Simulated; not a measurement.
## Barriers and T(E) in Si/Ca

Aim: where the metal's Fermi level sits in the semiconductor's gap in Si/Ca, and what the stack passes. The semiconductor is Si diamond(111), undoped, with its far face capped by hydrogen, and the metal is Ca fcc(111), in direct contact. After relaxation the nearest pair at the metal is Ca–Si at 2.97 Å, along the normal. The common net has a side of 3.868 Å, which strains the semiconductor by +0.0 % and the metal by -0.9 %, against typed lattice constants near PBE's. The first steps treat the bulk crystals alone.

Main program and level: unnamed code; PBE DFT, plane waves, PAW files, in the first sound run; inputs show where later runs differ.

Report form: the programs' logs are mostly left out.

## 1. The structure

It takes space group Fd-3m (No. 227, cubic). Conventional cell: a = 5.470 Å, b = 5.470 Å, c = 5.470 Å, α = 90.00°, β = 90.00°, γ = 90.00°. Nearest to Si lie 4 Si at 2.37 Å.

Coordinates:

```cif
data_structure
_symmetry_space_group_name_H-M 'P 1'
_symmetry_Int_Tables_number 1
_cell_length_a 3.8680
_cell_length_b 3.8680
_cell_length_c 9.4741
_cell_angle_alpha 90.000
_cell_angle_beta 90.000
_cell_angle_gamma 120.000
_cell_volume 122.76
loop_
_atom_site_label
_atom_site_type_symbol
_atom_site_fract_x
_atom_site_fract_y
_atom_site_fract_z
_atom_site_occupancy
Si1 Si 0.00000 0.00000 0.00000 1
Si2 Si 0.00000 0.00000 0.25000 1
Si3 Si 0.33333 0.66667 0.33333 1
Si4 Si 0.33333 0.66667 0.58333 1
Si5 Si 0.66667 0.33333 0.66667 1
Si6 Si 0.66667 0.33333 0.91667 1
```

## 2. The strained electrode, 6 atoms, electrode Si diamond(111)

The electrode is held to the junction's net and relaxed along the normal; its spacing is used for the ideal lead layers.

Contents of input.yaml:

```yaml
crystal:
  lattice:
    - [3.868, 0.0, 0.0]
    - [-1.934, 3.3497862618, 0.0]
    - [0.0, 0.0, 9.474102032]
  atoms:
    - { symbol: Si, position: [0.0, 0.0, 0.0] }
    - { symbol: Si, position: [0.0, 0.0, 0.25] }
    - { symbol: Si, position: [0.3333333333, 0.6666666667, 0.3333333333] }
    - { symbol: Si, position: [0.3333333333, 0.6666666667, 0.5833333333] }
    - { symbol: Si, position: [0.6666666667, 0.3333333333, 0.6666666667] }
    - { symbol: Si, position: [0.6666666667, 0.3333333333, 0.9166666667] }
kpoints:
  mp_grid: { grid: [12, 12, 3] }
scf:
  occupations: { method: fermi_dirac, width: 0.1 }
  max_iter: 150
hamiltonian:
  xc: pbe
relax:
  f_tol: 0.01
  max_steps: 40
  cell: { fix: [a, b, angles] }
```

Started as:

```console
dft run input.yaml --threads 4 --pin off --max-ram 10240MiB --backend cpu --events-out ev --progress --plain --runs-dir out
```

Elapsed: 3.3 s, on 4 threads of Arm Neoverse V1, shared host; peak memory 0.45 GiB.

Little changed from the start: no atom moved by 0.005 Å and no cell edge by 0.1 %.

This step gave:

- free energy: -3814.8612 eV
- Fermi energy: 6.322 eV
- pressure: 0.002930 GPa

## 3. The strained electrode, 3 atoms, electrode Ca fcc(111)

System of this step: Ca. The structure is trigonal, space group R-3m (No. 166). Conventional cell: a = 3.868 Å, b = 3.868 Å, c = 9.621 Å, α = 90.00°, β = 90.00°, γ = 120.00°. Nearest to Ca lie 12 Ca at 3.87 to 3.91 Å.

input.yaml, the sections that differ from step 2:

```yaml
crystal:
  lattice:
    - [3.868, 0.0, 0.0]
    - [-1.934, 3.3497862618, 0.0]
    - [0.0, 0.0, 9.6213263507]
  atoms:
    - { symbol: Ca, position: [0.0, 0.0, 0.0] }
    - { symbol: Ca, position: [0.3333333333, 0.6666666667, 0.3333333333] }
    - { symbol: Ca, position: [0.6666666667, 0.3333333333, 0.6666666667] }
# kpoints, scf, hamiltonian, relax: as in step 2
```

Run time: 5.9 s. Hardware: 4 threads; peak memory 0.46 GiB.

Relaxation path:

| step | energy less that of the first step (eV) | largest force component (eV/Å) | pressure (GPa) | volume (Å³) |
| --- | --- | --- | --- | --- |
| 1 | 0.0000 | 0.0000 | 0.27 | 124.66 |
| 2 | -0.0003 | 0.0000 | 0.31 | 124.39 |
| 3 | -0.0004 | 0.0000 | 0.35 | 124.07 |
| 4* | -0.0003 | 0.0000 | 0.35 | 124.07 |

Relaxation steps marked * repeat the geometry before them on a plane-wave basis chosen anew for their cell, so energy and pressure can jump there.

Forces are held to the 36 operations that the run works with; a distortion that breaks them can't arise in this run.

| conventional cell, symmetrised | before | after | change |
| --- | --- | --- | --- |
| a (Å) | 3.868 | 3.868 | -0.0 % |
| b (Å) | 3.868 | 3.868 | -0.0 % |
| c (Å) | 9.621 | 9.576 | -0.5 % |
| volume (Å³/atom) | 41.55 | 41.36 | -0.5 % |

The relaxed structure:

```cif
data_structure
_symmetry_space_group_name_H-M 'P 1'
_symmetry_Int_Tables_number 1
_cell_length_a 3.8680
_cell_length_b 3.8680
_cell_length_c 9.5758
_cell_angle_alpha 90.000
_cell_angle_beta 90.000
_cell_angle_gamma 120.000
_cell_volume 124.07
loop_
_atom_site_label
_atom_site_type_symbol
_atom_site_fract_x
_atom_site_fract_y
_atom_site_fract_z
_atom_site_occupancy
Ca1 Ca 0.00000 0.00000 0.00000 1
Ca2 Ca 0.33333 0.66667 0.33333 1
Ca3 Ca 0.66667 0.33333 0.66667 1
```

This step gave:

| Property | Result |
| --- | --- |
| free energy | -5450.6409 eV |
| Fermi energy | 5.093 eV |
| pressure | 0.3544 GPa |

## 4. Relaxing the interfaces

System of this step: Si/Ca. The cell holds 18 atoms: 12 Si, 5 Ca and 1 H. Cell: a = 3.868 Å, b = 3.868 Å, c = 48.230 Å, α = 90.0°, β = 90.0°, γ = 120.0°. Vacuum lies along c.

The bonds at the contact set its dipole, and with it the barrier heights, so the interface is relaxed first in a short slab. The dipole correction removes the field between the unlike outer faces.

Contents of input.yaml:

```yaml
crystal:
  lattice:
    - [3.868, 0.0, 0.0]
    - [-1.934, 3.3497862618, 0.0]
    - [0.0, 0.0, 48.2295881823]
  atoms:
    - { symbol: Si, position: [0.0, 0.0, 0.1658732803] }
    - { symbol: Si, position: [0.33333333, 0.66666667, 0.182243076] }
    - { symbol: Si, position: [0.33333333, 0.66666667, 0.2313524629] }
    - { symbol: Si, position: [0.66666667, 0.33333333, 0.2477222585] }
    - { symbol: Si, position: [0.66666667, 0.33333333, 0.2968316455] }
    - { symbol: Si, position: [0.0, 0.0, 0.3132014411] }
    - { symbol: Si, position: [0.0, 0.0, 0.3602679844] }
    - { symbol: Si, position: [0.33333333, 0.66666667, 0.3766377801] }
    - { symbol: Si, position: [0.33333333, 0.66666667, 0.425747167] }
    - { symbol: Si, position: [0.66666667, 0.33333333, 0.4421169627] }
    - { symbol: Si, position: [0.66666667, 0.33333333, 0.4912263496] }
    - { symbol: Si, position: [0.0, 0.0, 0.5075961452] }
    - { symbol: Ca, position: [0.0, 0.0, 0.5681398926] }
    - { symbol: Ca, position: [0.33333333, 0.66666667, 0.6346365993] }
    - { symbol: Ca, position: [0.66666667, 0.33333333, 0.7011333061] }
    - { symbol: Ca, position: [0.0, 0.0, 0.7676300129] }
    - { symbol: Ca, position: [0.33333333, 0.66666667, 0.8341267197] }
    - { symbol: H, position: [0.0, 0.0, 0.1347720403] }
kpoints:
  mp_grid: { grid: [8, 8, 1] }
scf:
  occupations: { method: fermi_dirac, width: 0.1 }
  max_iter: 150
hamiltonian:
  xc: pbe
efield:
  axis: 3
  dipole_correction: true
relax:
  f_tol: 0.04
  max_steps: 60
output:
  forces: true
```

The job ended after 39 s (4 threads; peak memory 1.3 GiB).

The steps of the relaxation:

| step | energy less that of the first step (eV) | largest force component (eV/Å) |
| --- | --- | --- |
| 1 | 0.0000 | 0.9046 |
| 2 | -0.0501 | 0.3248 |
| 3 | -0.0574 | 0.0317 |
| 4 | -0.0574 | 0.0317 |

Forces are held to the 6 operations that the run works with; a distortion that breaks them can't arise in this run.

The atoms that moved most (Å):

| atom | dx | dy | dz | length |
| --- | --- | --- | --- | --- |
| Ca13 | 0.000 | 0.000 | 0.091 | 0.091 |
| Ca17 | 0.000 | 0.000 | -0.070 | 0.070 |
| Si6 | 0.000 | 0.000 | -0.058 | 0.058 |
| Si3 | 0.000 | 0.000 | -0.056 | 0.056 |
| Si5 | 0.000 | 0.000 | -0.055 | 0.055 |
| Si2 | 0.000 | 0.000 | -0.054 | 0.054 |
| Si4 | 0.000 | 0.000 | -0.053 | 0.053 |
| Ca14 | 0.000 | 0.000 | 0.051 | 0.051 |

The relaxed structure:

```cif
data_structure
_symmetry_space_group_name_H-M 'P 1'
_symmetry_Int_Tables_number 1
_cell_length_a 3.8680
_cell_length_b 3.8680
_cell_length_c 48.2296
_cell_angle_alpha 90.000
_cell_angle_beta 90.000
_cell_angle_gamma 120.000
_cell_volume 624.91
loop_
_atom_site_label
_atom_site_type_symbol
_atom_site_fract_x
_atom_site_fract_y
_atom_site_fract_z
_atom_site_occupancy
Si1 Si 0.00000 0.00000 0.16525 1
Si2 Si 0.33333 0.66667 0.18113 1
Si3 Si 0.33333 0.66667 0.23019 1
Si4 Si 0.66667 0.33333 0.24661 1
Si5 Si 0.66667 0.33333 0.29570 1
Si6 Si 0.00000 0.00000 0.31200 1
Si7 Si 0.00000 0.00000 0.36110 1
Si8 Si 0.33333 0.66667 0.37741 1
Si9 Si 0.33333 0.66667 0.42657 1
Si10 Si 0.66667 0.33333 0.44285 1
Si11 Si 0.66667 0.33333 0.49216 1
Si12 Si 0.00000 0.00000 0.50847 1
Ca13 Ca 0.00000 0.00000 0.57002 1
Ca14 Ca 0.33333 0.66667 0.63570 1
Ca15 Ca 0.66667 0.33333 0.70148 1
Ca16 Ca 0.00000 0.00000 0.76793 1
Ca17 Ca 0.33333 0.66667 0.83267 1
H18 H 0.00000 0.00000 0.13401 1
```

Numbers from this step:

| Quantity | Value |
| --- | --- |
| free energy | -16729.0252 eV |
| Fermi energy | 3.037 eV |

The largest force component on a free atom ends at 0.032 eV/Å. At one or more of this run's solves the program warned of density in the dipole ramp over its bound, where dipole, forces and levels can be off.

## 5. The contact's transmission, atomic planes in the barrier 6, gap between the electrodes 12.44 Å

This step: PBE DFT, plane waves, PAW files; ballistic transmission by layer matching between semi-infinite leads.

System of this step: Si/Ca. The cell holds 28 atoms: 18 Si, 9 Ca and 1 H. Its edges and angles: a = 3.868 Å, b = 3.868 Å, c = 70.011 Å, α = 90.0°, β = 90.0°, γ = 120.0°. Regions: left electrode, 12 atoms (12 Si); barrier, 6 atoms (6 Si); right electrode, 9 atoms (9 Ca). Vacuum lies along c.

The semiconductor is one lead and the metal the other. The lead's open channels mark its band edges against the Fermi level.

Contents of input.yaml:

```yaml
crystal:
  lattice:
    - [3.868, 0.0, 0.0]
    - [-1.934, 3.3497862618, 0.0]
    - [0.0, 0.0, 70.0114660567]
  atoms:
    - { symbol: Si, position: [0.0, 0.0, 0.1214086846] }
    - { symbol: Si, position: [0.33333333, 0.66666667, 0.1326855303] }
    - { symbol: Si, position: [0.33333333, 0.66666667, 0.1665160675] }
    - { symbol: Si, position: [0.66666667, 0.33333333, 0.1777929133] }
    - { symbol: Si, position: [0.66666667, 0.33333333, 0.2116234505] }
    - { symbol: Si, position: [0.0, 0.0, 0.2229002962] }
    - { symbol: Si, position: [0.0, 0.0, 0.2567308335] }
    - { symbol: Si, position: [0.33333333, 0.66666667, 0.2680076792] }
[... 16 atom lines left out ...]
    - { symbol: Ca, position: [0.0, 0.0, 0.8088327865] }
    - { symbol: Ca, position: [0.33333333, 0.66666667, 0.8544245819] }
    - { symbol: Ca, position: [0.66666667, 0.33333333, 0.9000163774] }
    - { symbol: H, position: [0.0, 0.0, 0.0999836226] }
kpoints:
  mp_grid: { grid: [8, 8, 1] }
scf:
  occupations: { method: fermi_dirac, width: 0.1 }
  max_iter: 150
hamiltonian:
  xc: pbe
efield:
  axis: 3
  dipole_correction: true
output:
  transmission:
    kmesh: [12, 12]
    e_range: [-2.5, 2.5]
    de: 0.05
    leads: [[4, 6], [23, 24]]
  dos: { projected: true, e_range: [-6, 5], de: 0.05 }
  write_potential: true
  write_density: true
  volumetric_format: npy
  elf: true
```

It took 4.2 min on 4 threads; peak memory 2.6 GiB.

This step gave:

```
free energy                                         : -27811.3971 eV
Fermi energy                                        : 3.896 eV
level to which the leads are filled                 : 0 eV from the Fermi level
transmission at the Fermi level (a spin, zone mean) : 0
channels of the lower lead                          : 0
channels of the upper lead                          : 0.9861
potential step in the lower lead                    : 32.6 meV
potential step in the upper lead                    : 6.5 meV
```

One spin. Table of transmission, zone mean by energy, zero at the Fermi level:

| energy (eV) | transmission, zone mean |
| --- | --- |
| -2.50 | 0.271 |
| -2.35 | 0.300 |
| -2.25 | 0.304 |
| -2.10 | 0.337 |
| -1.95 | 0.351 |
| -1.80 | 0.379 |
| -1.70 | 0.379 |
| -1.55 | 0.395 |
| -1.40 | 0.431 |
| -1.30 | 0.388 |
| -1.15 | 0.332 |
| -1.00 | 0.227 |
| -0.95 | 0.265 |
| -0.90 | 0.199 |
| -0.75 | 0.136 |
| -0.60 | 0.0449 |
| -0.45 | 0 |
| -0.35 | 0 |
| -0.20 | 0 |
| -0.05 | 0 |
| 0.00 | 0 |
| 0.05 | 0 |
| 0.20 | 0 |
| 0.35 | 0 |
| 0.45 | 9.9e-4 |
| 0.60 | 0.00932 |
| 0.75 | 0.0130 |
| 0.90 | 0.0401 |
| 1.00 | 0.167 |
| 1.15 | 0.255 |
| 1.30 | 0.236 |
| 1.40 | 0.287 |
| 1.55 | 0.254 |
| 1.70 | 0.272 |
| 1.75 | 0.313 |
| 1.80 | 0.293 |
| 1.95 | 0.288 |
| 2.10 | 0.252 |
| 2.25 | 0.239 |
| 2.35 | 0.172 |
| 2.50 | 0.178 |

One spin. The open channels, zone mean by energy, zero at the Fermi level:

| energy (eV) | lower lead | upper lead |
| --- | --- | --- |
| -2.50 | 1.63 | 0.382 |
| -2.35 | 1.59 | 0.424 |
| -2.25 | 1.76 | 0.424 |
| -2.10 | 1.63 | 0.507 |
| -1.95 | 1.59 | 0.590 |
| -1.80 | 1.42 | 0.590 |
| -1.70 | 1.47 | 0.590 |
| -1.55 | 1.34 | 0.632 |
| -1.40 | 1.13 | 0.757 |
| -1.30 | 1.02 | 0.757 |
| -1.15 | 0.771 | 0.840 |
| -1.00 | 0.646 | 0.833 |
| -0.90 | 0.562 | 0.812 |
| -0.75 | 0.354 | 0.896 |
| -0.60 | 0.312 | 0.854 |
| -0.45 | 0.146 | 0.833 |
| -0.35 | 0.146 | 0.833 |
| -0.20 | 0.0208 | 0.625 |
| -0.05 | 0 | 1.03 |
| 0.00 | 0 | 0.986 |
| 0.05 | 0 | 0.903 |
| 0.20 | 0 | 0.778 |
| 0.35 | 0 | 0.903 |
| 0.45 | 0.0417 | 1.07 |
| 0.60 | 0.125 | 1.26 |
| 0.75 | 0.292 | 1.05 |
| 0.90 | 0.333 | 1.09 |
| 1.00 | 0.5 | 1.22 |
| 1.15 | 0.667 | 1.32 |
| 1.30 | 0.861 | 1.15 |
| 1.40 | 0.986 | 1.07 |
| 1.55 | 1.28 | 1.07 |
| 1.70 | 1.40 | 0.944 |
| 1.80 | 1.65 | 0.903 |
| 1.95 | 1.99 | 0.819 |
| 2.10 | 2.19 | 0.653 |
| 2.25 | 2.24 | 0.632 |
| 2.35 | 2.28 | 0.576 |
| 2.50 | 1.99 | 0.882 |

Projected DOS an atom over height of the atomic layer and energy from the Fermi level. Layers: H Si Si Si Si Si Si Si Si Si Si Si Si Si Si Si Si Si Si Ca Ca Ca Ca Ca Ca Ca Ca Ca; projections on atoms miss part of the total, and the computed bands can run out at the top of the range; a column is the mean of 2 neighbouring layers, the last of those left over.

Values in states/eV, 22 rows by 14 columns, each cell a mean:
```
0.06 0.16 0.20 0.21 0.21 0.18 0.17 0.14 0.24 0.14 0.03 0.03 0.03 0.03
0.02 0.07 0.13 0.13 0.13 0.12 0.11 0.07 0.10 0.11 0.04 0.04 0.04 0.07
0.00 0.01 0.01 0.01 0.01 0.01 0.01 0.02 0.05 0.25 0.16 0.15 0.13 0.08
0.00 0.00 0.00 0.00 0.01 0.02 0.04 0.09 0.16 0.47 0.15 0.13 0.13 0.17
0.01 0.01 0.02 0.02 0.03 0.04 0.08 0.16 0.26 0.59 0.37 0.44 0.43 0.51
0.06 0.11 0.14 0.15 0.16 0.16 0.17 0.20 0.30 0.54 0.55 0.51 0.49 0.51
0.10 0.17 0.20 0.23 0.24 0.22 0.23 0.28 0.40 0.78 0.60 0.58 0.64 0.64
0.18 0.36 0.39 0.38 0.36 0.39 0.43 0.48 0.51 0.72 0.62 0.69 0.65 0.62
0.26 0.55 0.61 0.58 0.60 0.64 0.64 0.58 0.52 0.51 0.40 0.41 0.44 0.41
0.30 0.68 0.66 0.65 0.67 0.62 0.62 0.70 0.56 0.48 0.38 0.35 0.34 0.45
0.34 0.82 0.72 0.67 0.67 0.68 0.70 0.65 0.76 0.53 0.48 0.47 0.47 0.44
0.36 0.78 0.56 0.65 0.59 0.64 0.67 0.76 0.74 0.45 0.27 0.30 0.32 0.27
0.41 0.87 0.83 0.81 0.88 0.81 0.79 0.69 0.71 0.43 0.29 0.25 0.24 0.27
0.36 0.56 0.58 0.51 0.52 0.53 0.53 0.57 0.58 0.30 0.18 0.19 0.20 0.17
0.43 0.55 0.63 0.66 0.59 0.63 0.59 0.63 0.52 0.27 0.18 0.15 0.14 0.18
0.44 0.48 0.46 0.56 0.57 0.57 0.59 0.51 0.31 0.13 0.11 0.14 0.14 0.07
0.75 0.59 0.51 0.51 0.49 0.45 0.35 0.23 0.15 0.07 0.01 0.01 0.01 0.00
0.14 0.17 0.21 0.14 0.17 0.13 0.16 0.13 0.17 0.11 0.00 0.00 0.00 0.00
0.05 0.09 0.12 0.11 0.12 0.11 0.12 0.12 0.15 0.09 0.00 0.00 0.00 0.00
0.13 0.13 0.20 0.18 0.16 0.21 0.18 0.18 0.26 0.14 0.00 0.00 0.00 0.00
0.08 0.13 0.17 0.16 0.15 0.17 0.17 0.18 0.24 0.12 0.00 0.00 0.00 0.00
0.19 0.21 0.23 0.28 0.28 0.25 0.27 0.37 0.46 0.21 0.00 0.00 0.00 0.00
```
Columns: height of the atomic layer (Å) from 7.75 to 61.4 (not evenly spaced); rows upwards: energy from the Fermi level (eV) from -6 to 1.2.

Valence density in the ca plane at fractional y = 0.000, with atoms of Si and Ca and H within 0.2 Å of it. It is the smooth field of the valence electrons, not physical close to the nuclei.

Ten steps, logarithmic in the rise over the least value, from '0' (0.0 e/Å³) to '9' (6.5 e/Å³), each cell a mean:
```
33200000000000123323432258997310000000000000
43210001111000123443332136764210000000000000
33211112222111123333211112332100001110000001
32211223433211223332110000111000011111000011
32222234443221223321100000000000112221000112
32211234443221223321100000000000012211000112
33211123332111123332210001111100011111000011
43210011221101123443321124553100000000000000
43210000000000123333432247886310000000000000
33200000000000123212433369997410000000000000
```
Columns run along c (16.0 Å, from fractional 0.40 to 0.63 of the cell), rows up along a (3.9 Å). Atoms in or near the plane, at fractional coordinates: Si at (0.49, 0.00), Ca at (0.54, 0.00).

ELF in the ca plane at fractional y = 0.000, with atoms of Si and Ca and H within 0.2 Å of it. It is the smooth field of the valence electrons, not physical close to the nuclei.

Values, 6 rows by 16 columns, each cell a mean:
```
0.54 0.09 0.07 0.09 0.05 0.44 0.46 0.78 0.42 0.81 0.51 0.26 0.41 0.56 0.67 0.51
0.69 0.19 0.42 0.54 0.19 0.51 0.78 0.64 0.25 0.29 0.18 0.34 0.11 0.19 0.51 0.17
0.54 0.36 0.74 0.87 0.41 0.46 0.57 0.22 0.12 0.19 0.50 0.39 0.09 0.08 0.28 0.08
0.60 0.32 0.68 0.82 0.36 0.48 0.65 0.32 0.14 0.12 0.36 0.38 0.08 0.09 0.33 0.08
0.69 0.14 0.28 0.37 0.12 0.50 0.74 0.73 0.30 0.50 0.24 0.32 0.18 0.29 0.58 0.26
0.45 0.08 0.04 0.05 0.04 0.42 0.38 0.78 0.46 0.82 0.58 0.25 0.48 0.63 0.69 0.58
```
Columns run along c (16.0 Å, from fractional 0.40 to 0.63 of the cell), rows up along a (3.9 Å). Atoms in or near the plane, at fractional coordinates: Si at (0.49, 0.00), Ca at (0.54, 0.00).

Electrostatic potential energy in the ca plane at fractional y = 0.000, with atoms of Si and Ca and H within 0.2 Å of it. With pseudopotentials it is smooth inside the atoms' cores, unlike the true potential.

Ten even steps from '0' (-43 eV) to '9' (8 eV), each cell a mean:
```
27999999999999985000489850003789999999999999
68999999999999997434799874236899999999999999
89999999999999999888999987778999999899999999
88999998889999999999999999899999988888999988
88899988888999988999999999999999988888999988
88999998888999988999999999999999988888999988
89999999999999999999999998888999998889999998
89999999999999998767899986567899999999999999
48999999999999986201689862004789999999999999
16999999999999984000389840002689999999999999
```
Columns run along c (16.0 Å, from fractional 0.40 to 0.63 of the cell; values clipped at the 3rd and 97th percentile), rows up along a (3.9 Å). Atoms in or near the plane, at fractional coordinates: Si at (0.49, 0.00), Ca at (0.54, 0.00).

The semiconductor's channels close between -0.20 and +0.45 eV. In the worse lead the potential repeats within 33 meV, which the program flags as too much for a lead, so the lead is short or a field runs through it. At one or more of this run's solves the program warned of density in the dipole ramp over its bound, where dipole, forces and levels can be off.

(Part 1 of 2 ends here.)

[Logs are printed without paths, hosts, clocks, repeated set-up lines and the standing remarks that a program may print on its own settings, such as how far it seeks lower states.]

[Hosts, paths, dates, database ids (printed as entryN), source tags and the programs' standing remarks are cut or masked in the printed files.]
